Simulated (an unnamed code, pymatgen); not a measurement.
# Ti3Mo: diffraction from a script

Wanted: positions, intensities and indices of the lines of Ti3Mo. A made-up structure: cell and coordinates come from a PBE relaxation of a made-up starting structure.

Library: pymatgen 2026.9.24; kinematic powder X-ray diffraction, neutral independent atoms without anomalous dispersion, Lorentz-polarisation factor of an unpolarised beam without monochromator. For the neutron runs: kinematic powder neutron diffraction, constant wavelength, bound coherent scattering lengths of natural elements, Lorentz factor 1/(sin² θ cos θ), nuclear scattering alone.

## Run 1: Cu Kα (mean) X-rays, λ = 1.54184 Å

File sample.cif:

```cif
data_sample
_cell_length_a 4.06015
_cell_length_b 4.06015
_cell_length_c 4.06015
_cell_angle_alpha 90.0000
_cell_angle_beta 90.0000
_cell_angle_gamma 90.0000
_space_group_name_H-M_alt 'Pm-3m'
_space_group_IT_number 221
loop_
_space_group_symop_operation_xyz
  'x,y,z'
  '-x,-y,-z'
  '-y,x,z'
  'y,-x,-z'
  '-x,-y,z'
  'x,y,-z'
  'y,-x,z'
  '-y,x,-z'
  'x,-y,-z'
  '-x,y,z'
  '-y,-x,-z'
  'y,x,z'
  '-x,y,-z'
  'x,-y,z'
  'y,x,-z'
  '-y,-x,z'
  'z,x,y'
  '-z,-x,-y'
  'z,-y,x'
  '-z,y,-x'
  'z,-x,-y'
  '-z,x,y'
  'z,y,-x'
  '-z,-y,x'
  '-z,x,-y'
  'z,-x,y'
  '-z,-y,-x'
  'z,y,x'
  '-z,-x,y'
  'z,x,-y'
  '-z,y,x'
  'z,-y,-x'
  'y,z,x'
  '-y,-z,-x'
  'x,z,-y'
  '-x,-z,y'
  '-y,z,-x'
  'y,-z,x'
  '-x,z,y'
  'x,-z,-y'
  '-y,-z,x'
  'y,z,-x'
  '-x,-z,-y'
  'x,z,y'
  'y,-z,-x'
  '-y,z,x'
  'x,-z,y'
  '-x,z,-y'
loop_
_atom_site_label
_atom_site_type_symbol
_atom_site_fract_x
_atom_site_fract_y
_atom_site_fract_z
_atom_site_occupancy
  Mo1 Mo 0.000000 0.000000 0.000000 1
  Ti1 Ti 0.500000 0.500000 0.000000 1
```

File run.py:

```python
from pymatgen.analysis.diffraction.xrd import XRDCalculator
from pymatgen.io.cif import CifParser

s = CifParser("sample.cif", occupancy_tolerance=1.01).parse_structures(primitive=False)[0]
print(s.composition.formula, "|", len(s), "sites | density %.3f g/cm^3" % s.density)
calc = XRDCalculator(wavelength="CuKa")
pat = calc.get_pattern(s, two_theta_range=(10, 90))
print("two_theta,d_spacing,intensity,reflections")
for tt, d, i, hkls in zip(pat.x, pat.d_hkls, pat.y, pat.hkls):
    if i < 1:
        continue
    print(f"{tt:.3f},{d:.4f},{i:.2f}," + " ".join("(" + " ".join(map(str, h["hkl"])) + ")x%d" % h["multiplicity"] for h in hkls))
```

```console
$ python run.py
```

```text
Ti3 Mo1 | 4 sites | density 5.943 g/cm^3
two_theta,d_spacing,intensity,reflections
21.891,4.0602,14.04,(1 0 0)x6
31.153,2.8710,11.83,(1 1 0)x12
38.401,2.3441,100.00,(1 1 1)x8
44.636,2.0301,47.46,(2 0 0)x6
50.247,1.8158,6.32,(2 1 0)x24
55.433,1.6575,4.75,(2 1 1)x24
64.966,1.4355,28.57,(2 2 0)x12
69.448,1.3534,3.17,(3 0 0)x6 (2 2 1)x24
73.802,1.2839,2.18,(3 1 0)x24
78.062,1.2242,32.89,(3 1 1)x24
82.256,1.1721,9.55,(2 2 2)x8
86.409,1.1261,1.57,(3 2 0)x24
```

It took 2.1 s on 4 threads of AMD EPYC 7R13 Processor (Zen 3) (shared host), peak memory 0.17 GiB.

12 lines are printed; the strongest is 111 at 38.40° (d = 2.344 Å).

## Run 2: Cu Kα (mean) X-rays, λ = 1.54184 Å

Changes to sample.cif:

```diff
@@ -68 +68,2 @@
-  Ti1 Ti 0.500000 0.500000 0.000000 1
+  Ti1 Ti 0.500000 0.500000 0.000000 0.9
+  Sn1 Sn 0.500000 0.500000 0.000000 0.1
```

Changes to run.py:

```diff
@@ -1 +1 @@
-from pymatgen.analysis.diffraction.xrd import XRDCalculator
+from pymatgen.analysis.diffraction.xrd import ATOMIC_SCATTERING_PARAMS, XRDCalculator
@@ -3,0 +4,2 @@
+# the library's third Sn coefficient (2.118) makes f(Sn) 14 % too large; refitted to Waasmaier-Kirfel values
+ATOMIC_SCATTERING_PARAMS["Sn"][2][0] = 2.78
```

```console
$ python run.py
```

```text
Ti2.7 Sn0.3 Mo1 | 4 sites | density 6.470 g/cm^3
two_theta,d_spacing,intensity,reflections
21.891,4.0602,8.73,(1 0 0)x6
31.153,2.8710,7.34,(1 1 0)x12
38.401,2.3441,100.00,(1 1 1)x8
44.636,2.0301,47.63,(2 0 0)x6
50.247,1.8158,3.91,(2 1 0)x24
55.433,1.6575,2.94,(2 1 1)x24
64.966,1.4355,28.94,(2 2 0)x12
69.448,1.3534,1.97,(3 0 0)x6 (2 2 1)x24
73.802,1.2839,1.36,(3 1 0)x24
78.062,1.2242,33.48,(3 1 1)x24
82.256,1.1721,9.74,(2 2 2)x8
```

It took 2.1 s on 4 threads of AMD EPYC 7R13 Processor (Zen 3), on a shared host, peak memory 0.18 GiB.

11 lines are printed; the strongest is 111 at 38.40° (d = 2.344 Å), with Sn in place of Ti, at the fixed cell, x = 0.1.

## Run 3: Cu Kα (mean) X-rays, λ = 1.54184 Å

Changes to sample.cif:

```diff
@@ -68,2 +68,2 @@
-  Ti1 Ti 0.500000 0.500000 0.000000 0.9
-  Sn1 Sn 0.500000 0.500000 0.000000 0.1
+  Ti1 Ti 0.500000 0.500000 0.000000 0.8
+  Sn1 Sn 0.500000 0.500000 0.000000 0.2
```

```console
$ python run.py
```

```text
Ti2.4 Sn0.6 Mo1 | 4 sites | density 6.998 g/cm^3
two_theta,d_spacing,intensity,reflections
21.891,4.0602,5.21,(1 0 0)x6
31.153,2.8710,4.38,(1 1 0)x12
38.401,2.3441,100.00,(1 1 1)x8
44.636,2.0301,47.78,(2 0 0)x6
50.247,1.8158,2.32,(2 1 0)x24
55.433,1.6575,1.75,(2 1 1)x24
64.966,1.4355,29.25,(2 2 0)x12
69.448,1.3534,1.18,(3 0 0)x6 (2 2 1)x24
78.062,1.2242,33.98,(3 1 1)x24
82.256,1.1721,9.90,(2 2 2)x8
```

It took 2.2 s on 4 threads of AMD EPYC 7R13 Processor (Zen 3), with other jobs on the host, peak memory 0.18 GiB.

10 lines are printed; the strongest is 111 at 38.40° (d = 2.344 Å), with Sn in place of Ti, at the fixed cell, x = 0.2.

## Run 4: Cu Kα (mean) X-rays, λ = 1.54184 Å

Changes to sample.cif:

```diff
@@ -68,2 +68,2 @@
-  Ti1 Ti 0.500000 0.500000 0.000000 0.8
-  Sn1 Sn 0.500000 0.500000 0.000000 0.2
+  Ti1 Ti 0.500000 0.500000 0.000000 0.5
+  Sn1 Sn 0.500000 0.500000 0.000000 0.5
```

```console
$ python run.py
```

```text
Ti1.5 Sn1.5 Mo1 | 4 sites | density 8.579 g/cm^3
two_theta,d_spacing,intensity,reflections
38.401,2.3441,100.00,(1 1 1)x8
44.636,2.0301,48.12,(2 0 0)x6
64.966,1.4355,29.97,(2 2 0)x12
78.062,1.2242,35.13,(3 1 1)x24
82.256,1.1721,10.26,(2 2 2)x8
```

It took 3 s on 4 threads of AMD EPYC 7R13 Processor (Zen 3) (shared host), peak memory 0.18 GiB.

5 lines are printed; the strongest is 111 at 38.40° (d = 2.344 Å), with Sn in place of Ti, at the fixed cell, x = 0.5.

## Run 5: neutrons of λ = 1.225 Å

Changes to sample.cif:

```diff
@@ -68,2 +68 @@
-  Ti1 Ti 0.500000 0.500000 0.000000 0.5
-  Sn1 Sn 0.500000 0.500000 0.000000 0.5
+  Ti1 Ti 0.500000 0.500000 0.000000 1
```

run.py:

```python
from pymatgen.analysis.diffraction.neutron import NDCalculator
from pymatgen.io.cif import CifParser

s = CifParser("sample.cif", occupancy_tolerance=1.01).parse_structures(primitive=False)[0]
print(s.composition.formula, "|", len(s), "sites | density %.3f g/cm^3" % s.density)
calc = NDCalculator(wavelength=1.225)
pat = calc.get_pattern(s, two_theta_range=(0, 85))
print("2theta      d       I   hkl x multiplicity")
for tt, d, i, hkls in zip(pat.x, pat.d_hkls, pat.y, pat.hkls):
    if i >= 1:
        print("%7.3f %7.4f %7.2f  " % (tt, d, i) + " ".join("(" + " ".join(map(str, h["hkl"])) + ")x%d" % h["multiplicity"] for h in hkls))
```

```console
$ python run.py
```

```text
Ti3 Mo1 | 4 sites | density 5.943 g/cm^3
2theta      d       I   hkl x multiplicity
 17.353  4.0602   98.83  (1 0 0)x6
 24.637  2.8710  100.00  (1 1 0)x12
 30.293  2.3441    5.65  (1 1 1)x8
 35.121  2.0301    3.22  (2 0 0)x6
 39.428  1.8158   83.02  (2 1 0)x24
 43.372  1.6575   70.09  (2 1 1)x24
 50.515  1.4355    3.39  (2 2 0)x12
 53.817  1.3534   60.87  (3 0 0)x6 (2 2 1)x24
 56.986  1.2839   44.46  (3 1 0)x24
 60.044  1.2242    5.16  (3 1 1)x24
 63.011  1.1721    1.60  (2 2 2)x8
 65.902  1.1261   35.82  (3 2 0)x24
 68.729  1.0851   67.63  (3 2 1)x48
 76.924  0.9847   58.72  (3 2 2)x24 (4 1 0)x24
 79.588  0.9570   42.38  (4 1 1)x24 (3 3 0)x12
 82.229  0.9315    3.43  (3 3 1)x24
 84.854  0.9079    3.33  (4 2 0)x24
```

It took 2.3 s on 4 threads of AMD EPYC 7R13 Processor (Zen 3), on a shared host, peak memory 0.18 GiB.

17 lines are printed; the strongest is 110 at 24.64° (d = 2.871 Å).

**Reading.** The cell of run 1 is cubic, Pm-3m. In the true structure no condition holds for general hkl: the lattice is primitive. The space group sets no further condition on zones or rows. Absences alone leave P23, Pm-3, P432, P-43m and Pm-3m; intensities must choose among them.

[Logs are printed without paths, hosts, clocks, repeated set-up lines and the standing remarks that a program may print on its own settings, such as how far it seeks lower states.]

[A formula made up here can match a known compound.]
